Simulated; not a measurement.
# Simulated STM of Cr monolayer on Mo(110), started antiferromagnetic, part 3 of 5

Aim: Tersoff-Hamann images and vacuum spectra of Cr monolayer on Mo(110), started antiferromagnetic.

Plane-wave DFT, PBE, built-in PAW (the session's first sound run).

So far, work function, upper face (eV): step 2 (relaxation) 4.34.

## Step 3: Images and spectra (continued)

Level of this step: plane-wave DFT, PBE, built-in PAW; Tersoff-Hamann images.

Band density in the ca plane at fractional y = 0.000, with atoms of Mo and Cr within 0.2 Å of it.

Values in Å⁻³, 7 rows by 16 columns, each cell a mean:
```
0.04 0.01 0.00 0.00 0.02 0.01 0.00 0.00 0.04 0.07 0.01 0.00 0.00 0.00 0.00 0.00
0.01 0.00 0.00 0.00 0.00 0.00 0.00 0.01 0.00 0.01 0.01 0.00 0.00 0.00 0.00 0.00
0.01 0.01 0.02 0.01 0.00 0.00 0.01 0.01 0.00 0.01 0.00 0.00 0.00 0.00 0.00 0.00
0.01 0.01 0.02 0.01 0.00 0.00 0.02 0.02 0.01 0.00 0.00 0.00 0.00 0.00 0.00 0.00
0.01 0.00 0.01 0.00 0.00 0.00 0.01 0.01 0.00 0.01 0.01 0.00 0.00 0.00 0.00 0.00
0.02 0.00 0.00 0.00 0.01 0.01 0.00 0.00 0.01 0.02 0.01 0.00 0.00 0.00 0.00 0.00
0.04 0.01 0.00 0.00 0.02 0.01 0.00 0.00 0.06 0.11 0.01 0.00 0.00 0.00 0.00 0.00
```
Columns run along c (16.0 Å, from fractional 0.32 to 0.94 of the cell), rows up along a (4.5 Å). Atoms in or near the plane, at fractional coordinates: Mo at (0.33, 0.00), Mo at (0.42, 0.50), Mo at (0.50, 0.00), Mo at (0.59, 0.50), Cr at (0.67, 0.00).

Band density in the ca plane at fractional y = 0.000, with atoms of Mo and Cr within 0.2 Å of it.

Ten steps, logarithmic in the rise over the least value, from '0' (0.00 Å⁻³) to '9' (0.77 Å⁻³), each cell a mean:
```
56642111122344432212113689753210000000000000
45431111111234321122222455543210000000000000
33221122111122211122221223433210000000000000
33222233221111111234322223332210000000000000
33222344431111111345432222322110000000000000
32223444432111112455543222222110000000000000
33222444432111112455443222222110000000000000
33222334321111111244432223332110000000000000
33221222211122211123322223332210000000000000
44321111111133321122221234443210000000000000
56532111112344432122212577653210000000000000
66642111122454442211123799853210000000000000
```
Columns run along c (16.0 Å, from fractional 0.32 to 0.94 of the cell), rows up along a (4.5 Å). Atoms in or near the plane, at fractional coordinates: Mo at (0.33, 0.00), Mo at (0.42, 0.50), Mo at (0.50, 0.00), Mo at (0.59, 0.50), Cr at (0.67, 0.00).

By hand: a state at energy E under a flat barrier decays with κ = 0.512 √(barrier in eV) Å⁻¹. For the window at +0.2 V the mean barrier is 4.32 − (+0.10) = 4.22 eV, so κ = 1.05 Å⁻¹ for states at the zone centre; the fit gives 1.06 Å⁻¹. The two agree.

Over the biases and setpoints the corrugation runs from 0.0012 to 0.050 Å.

## Step 4: Another functional: hamiltonian.xc = "lda"

This step: plane-wave DFT, LDA, built-in PAW; Tersoff-Hamann images, but for the change named below.

The geometry is kept and the functional is LDA; other changes against the main runs: but for the change named below files.

File input.yaml:

```yaml
crystal:
  lattice:
    - [4.4547727215, 0.0, 0.0]
    - [0.0, 3.15, 0.0]
    - [0.0, 0.0, 25.7793735128]
  atoms:
    - { symbol: Mo, position: [0.0, 0.0, 0.3297209684] }
    - { symbol: Mo, position: [0.5, 0.5, 0.3297209684] }
    - { symbol: Mo, position: [0.0, 0.5, 0.4161228494] }
    - { symbol: Mo, position: [0.5, 0.0, 0.4161228494] }
    - { symbol: Mo, position: [0.0, 0.0, 0.5032176356] }
    - { symbol: Mo, position: [0.5, 0.5, 0.503217626] }
    - { symbol: Mo, position: [0.0, 0.5, 0.5898519165] }
    - { symbol: Mo, position: [0.5, 0.0, 0.5898518994] }
    - { symbol: Cr, position: [0.0, 0.0, 0.6698934473], spin: 3.0 }
    - { symbol: Cr, position: [0.5, 0.5, 0.6698934357], spin: -3.0 }
magnetization:
  spin_polarized: true
kpoints:
  mp_grid: { grid: [14, 20, 1] }
hamiltonian:
  xc: lda
scf:
  occupations: { method: fermi_dirac, width: 0.05 }
  convergence: { dr2_threshold: 1.0e-09 }
  n_extra_bands: 22
efield:
  axis: 3
  dipole_correction: true
  ramp_position: 0.97
  ramp_width: 0.06
output:
  band_densities: [{ e_range: [-0.7, 0] }, { e_range: [0, 0.7] }]
  write_potential: true
  write_density: true
  volumetric_format: npy
```

Command:

```bash
> dft run input.yaml --threads 4 --pin off --max-ram 12288MiB --backend cpu --events-out ev --progress --plain --runs-dir out
```

Numbers of over 12 decimals in the logs are rounded to 6 here.

The log of the run:

```text
[...]
Crystal: 10 atoms, lattice volume = 361.750 Å³
Basis set: ecut = 420 eV, 7071 PW (Γ)
Bands: 92, of which v1, the nominal top of the filled ones, is band 70 counted from 1 (69 counted from 0)
Symmetry: 4 space group operations
k-points: 88 of 280
[...]
Starting moments: Σ|m| = 6 μB on 2 of 10 sites
[...]
SCF iter   1: F=—  HF=-45391.527441 eV  |F-HF|=—  |Δ(HF+E_count)|=         —  Δρ=4.95e-2 (↑4.95e-2 ↓4.95e-2)  dr2=6.13e1  dr2_m=1.81e0  M=0.001 μB ∫|m|=3.859 μB  β_m=0.30  ethr=3.10e-3  p=-0.000 e·Å  D=-4.63e-7 V/Å  ΔV_dip=0.00 eV  dr2_dipole=1.32e0  V_vac-E_F(+/−)=6.52/6.52 eV  ⟨swp⟩=8.8  Hψ=78813  notcnv=0  defer=169
[...]
SCF iter  17: F=-45381.931621 eV  HF=-45381.931621 eV  |F-HF|=1.02e-10  |Δ(HF+E_count)|=   9.07e-9  Δρ=4.89e-8 (↑4.89e-8 ↓2.96e-8)  dr2=2.22e-11  dr2_m=2.05e-12  M=-0.000 μB ∫|m|=5.775 μB  ethr=1.00e-12  p=0.023 e·Å  D=1.15e-2 V/Å  ΔV_dip=-0.30 eV  dr2_dipole=6.26e-13  V_vac-E_F(+/−)=4.62/4.92 eV  ⟨swp⟩=1.3  Hψ=35112  notcnv=0
SCF 1 converged in 17 iterations: F = -45381.931621 eV  dr2 = 2.22e-11
[...]
SCF converged after 17 iterations
Magnetization: -0.0000 μB (70.0000 up, 70.0000 down)
Absolute magnetization: 5.7763 μB (∫|ρ↑−ρ↓|, with the PAW one-centre terms)
[...]
Per-site moments (μB) at R_I (Å): [(0.056510, 1.125292), (-0.056510, 1.125292), (-0.013072, 1.125292), (0.013072, 1.125292), (0.068111, 1.125292), (-0.068111, 1.125292), (-0.227244, 1.070780), (0.227244, 1.070780), (2.225028, 1.070780), (-2.225028, 1.070780)]
Free energy (F): -45381.931621 eV
[...]
Internal energy: -45381.842649 eV  (E = F + TS)
E sigma→0 (E₀):  -45381.887135 eV
Entropy (-TS):   -0.088972 eV (-8.897 meV/atom)
Fermi energy:    5.724938 eV
Dipole field:    D = 0.011549 V/Å  (p = 0.023089 e·Å, saw-weighted, corrected)
Work function:   Φ+ = 4.6194 eV   Φ− = 4.9171 eV
[...]
--- Band table (eV; the first three rows and the last of 176) ---
  k-point 0 ↑: bands = [... 66 lower, 5.1023, 5.7218, 6.0857, 6.1055, 6.2788, 6.3606, 6.6809, 6.6882, ... 18 higher]
  k-point 1 ↑: bands = [... 66 lower, 5.0794, 5.6971, 6.0062, 6.0874, 6.2732, 6.4350, 6.6505, 6.7509, ... 18 higher]
  k-point 2 ↑: bands = [... 66 lower, 5.0480, 5.6021, 5.8972, 6.0321, 6.2334, 6.5382, 6.5826, 6.7217, ... 18 higher]
  k-point 87 ↓: bands = [... 66 lower, 6.1238, 6.1723, 6.3018, 6.7671, 7.0929, 7.1525, 7.1630, 7.1886, ... 18 higher]
--- Band densities, each state counted as filled ---
  window                                       electrons  max residual (eV)  cut levels
  e_range: [-0.7, 0]                 3.007143 + 3.007143             3.5e-6           0
  e_range: [0, 0.7]                  4.046429 + 4.046429             4.6e-4           0
```

Elapsed: 3.4 min, on 4 threads of AMD EPYC 9R14 (Zen 4), shared host; peak memory 5.4 GiB.

This step gave:

```yaml
energy_at_zero_smearing: -45381.8871 eV
work_function_upper_face: 4.619 eV
work_function_lower_face: 4.917 eV
dipole_along_the_normal: 0.02309 e·Å
decay_constant_at_minus_0p7_v: 1.177 Å⁻¹
decay_constant_at_plus_0p7_v: 1.092 Å⁻¹
step_between_the_vacuum_levels: -0.2977 eV
```

Tip height over the top atom over a1 and a2. Constant current at the density 6.364e-04 e/Å^3, sample bias -0.7 V.

Ten even steps from '_' (2.991 Å) to '@' (3.006 Å):
```
--==++**%%@@@@@@@@%%**==::..______..::==**%%@@@@@@@@%%**++==
----++**%%@@@@@@@@%%##++--..______..--++##%%@@@@@@@@%%**++--
----==**##%%@@@@@@%%##++--::______::--++##%%@@@@@@%%##**==--
::----++##%%@@@@@@%%##++--::..__..::--++##%%@@@@@@%%##++----
::::--++**%%@@@@@@%%##**--::......::--**##%%@@@@@@%%**++--::
::::--==**%%@@@@@@@@%%**==--::::::--==**%%@@@@@@@@%%**==--::
....::--**##%%@@@@@@%%**++--::::::--++**%%@@@@@@%%##**--::..
__..::--++##%%@@@@@@%%##++----::----++##%%@@@@@@%%##++--::..
____::--++##%%@@@@@@%%##**==------==**##%%@@@@@@%%##++--::__
____..--++##%%@@@@@@@@%%**++------++**%%@@@@@@@@%%##++--..__
____..::==**%%@@@@@@@@%%**++==--==++**%%@@@@@@@@%%**==::..__
____..::==**%%@@@@@@@@%%**++==--==++**%%@@@@@@@@%%**==::..__
____..::==**%%@@@@@@@@%%**++==--==++**%%@@@@@@@@%%**==::..__
____..--++##%%@@@@@@@@%%**++------++**%%@@@@@@@@%%##++--..__
____::--++##%%@@@@@@%%##**==------==**##%%@@@@@@%%##++--::__
__..::--++##%%@@@@@@%%##++----::----++##%%@@@@@@%%##++--::..
....::--**##%%@@@@@@%%**++--::::::--++**%%@@@@@@%%##**--::..
::::--==**%%@@@@@@@@%%**==--::::::--==**%%@@@@@@@@%%**==--::
::::--++**%%@@@@@@%%##**--::......::--**##%%@@@@@@%%**++--::
::----++##%%@@@@@@%%##++--::..__..::--++##%%@@@@@@%%##++----
----==**##%%@@@@@@%%##++--::______::--++##%%@@@@@@%%##**==--
----++**%%@@@@@@@@%%##++--..______..--++##%%@@@@@@@@%%**++--
--==++**%%@@@@@@@@%%**==::..______..::==**%%@@@@@@@@%%**++==
--==++**%%@@@@@@@@%%**==::..______..::==**%%@@@@@@@@%%**++==
```
Columns: a1 from 0 to 0.967; rows upwards: a2 from 0 to 0.958.

Tip height over the top atom over a1 and a2. Constant current at the density 6.364e-04 e/Å^3, sample bias -0.7 V, tip polarisation 0.4 along the up spin.

Values in Å, 12 rows by 16 columns, each cell a mean:
```
3.05 3.05 3.04 3.03 3.02 3.00 2.99 2.98 2.97 2.98 2.99 3.01 3.03 3.04 3.04 3.05
3.04 3.04 3.03 3.03 3.01 3.00 2.98 2.97 2.97 2.97 2.99 3.01 3.02 3.03 3.04 3.04
3.03 3.03 3.03 3.02 3.00 2.99 2.97 2.96 2.96 2.97 2.98 3.00 3.01 3.02 3.03 3.03
3.02 3.02 3.01 3.01 2.99 2.98 2.96 2.95 2.95 2.96 2.97 2.99 3.00 3.01 3.02 3.02
3.01 3.01 3.01 3.00 2.99 2.97 2.96 2.94 2.94 2.95 2.96 2.98 2.99 3.00 3.01 3.01
3.01 3.01 3.00 2.99 2.98 2.97 2.95 2.94 2.94 2.94 2.96 2.97 2.99 3.00 3.00 3.01
3.01 3.01 3.00 3.00 2.98 2.97 2.95 2.94 2.94 2.95 2.96 2.98 2.99 3.00 3.01 3.01
3.02 3.01 3.01 3.00 2.99 2.97 2.96 2.95 2.94 2.95 2.97 2.98 3.00 3.01 3.01 3.02
3.03 3.02 3.02 3.01 3.00 2.98 2.97 2.96 2.95 2.96 2.98 2.99 3.01 3.02 3.02 3.03
3.04 3.03 3.03 3.02 3.01 2.99 2.98 2.97 2.96 2.97 2.98 3.00 3.02 3.03 3.03 3.04
3.04 3.04 3.04 3.03 3.02 3.00 2.99 2.97 2.97 2.98 2.99 3.01 3.02 3.03 3.04 3.04
3.05 3.05 3.04 3.03 3.02 3.00 2.99 2.98 2.97 2.98 3.00 3.01 3.03 3.04 3.05 3.05
```
Columns: a1 from 0 to 0.967; rows upwards: a2 from 0 to 0.958.

Tip height over the top atom over a1 and a2. Constant current at the density 9.109e-04 e/Å^3, sample bias +0.7 V.

Ten even steps from '0' (2.969 Å) to '9' (3.023 Å):
```
999988765432100000123456788999
999888765432210001223456788899
888877765543221112234556777888
777777665544332223344556677777
666666666554443334445566666666
555555666655555555555666655555
334445566666666666666666554443
223344556677777777777665544332
112234556777888888877765543221
001223456788899999888765432210
000123456788999999988765432100
000123456788999999988765432100
000123456788999999988765432100
001223456788899999888765432210
112234556777888888877765543221
223344556677777777777665544332
334445566666666666666666554443
555555666655555555555666655555
666666666554443334445566666666
777777665544332223344556677777
888877765543221112234556777888
999888765432210001223456788899
999988765432100000123456788999
999988765432100000123456788999
```
Columns: a1 from 0 to 0.967; rows upwards: a2 from 0 to 0.958.

Tip height over the top atom over a1 and a2. Constant current at the density 9.109e-04 e/Å^3, sample bias +0.7 V, tip polarisation 0.4 along the up spin.

Values in Å, 12 rows by 16 columns, each cell a mean:
```
3.09 3.09 3.07 3.04 3.01 2.98 2.94 2.92 2.91 2.93 2.96 2.99 3.03 3.06 3.08 3.09
3.08 3.07 3.06 3.04 3.01 2.97 2.94 2.92 2.92 2.93 2.96 2.99 3.02 3.05 3.07 3.08
3.06 3.06 3.04 3.02 3.00 2.97 2.94 2.93 2.92 2.93 2.95 2.98 3.01 3.03 3.05 3.06
3.04 3.04 3.03 3.01 2.99 2.97 2.94 2.93 2.92 2.93 2.95 2.98 3.00 3.02 3.03 3.04
3.03 3.02 3.01 3.00 2.98 2.96 2.94 2.93 2.93 2.94 2.95 2.97 2.99 3.01 3.02 3.03
3.02 3.02 3.01 3.00 2.98 2.96 2.94 2.93 2.93 2.94 2.95 2.97 2.99 3.00 3.01 3.02
3.02 3.02 3.01 3.00 2.98 2.96 2.94 2.93 2.93 2.94 2.95 2.97 2.99 3.00 3.01 3.02
3.04 3.03 3.02 3.01 2.99 2.96 2.94 2.93 2.93 2.93 2.95 2.97 3.00 3.01 3.03 3.03
3.05 3.05 3.04 3.02 2.99 2.97 2.94 2.93 2.92 2.93 2.95 2.98 3.01 3.03 3.04 3.05
3.07 3.07 3.05 3.03 3.00 2.97 2.94 2.92 2.92 2.93 2.96 2.99 3.02 3.04 3.06 3.07
3.09 3.08 3.06 3.04 3.01 2.97 2.94 2.92 2.92 2.93 2.96 2.99 3.02 3.05 3.07 3.09
3.10 3.09 3.07 3.04 3.01 2.98 2.94 2.92 2.91 2.93 2.96 2.99 3.03 3.06 3.08 3.09
```
Columns: a1 from 0 to 0.967; rows upwards: a2 from 0 to 0.958.

Site moment by atom:

```tsv
atom	site moment (μB)
Mo1	0.06
Mo2	-0.06
Mo3	-0.01
Mo4	0.01
Mo5	0.07
Mo6	-0.07
Mo7	-0.23
Mo8	0.23
Cr9	2.23
Cr10	-2.23
```

The work function comes to 4.62 eV, +0.30 eV from the first level.

(Continued in part 4 of 5.)

[Logs are printed without paths, hosts, clocks, repeated set-up lines and the standing remarks that a program may print on its own settings, such as how far it seeks lower states.]

[Hosts, paths, dates, database ids (printed as entryN), source tags and the programs' standing remarks are cut or masked in the printed files.]
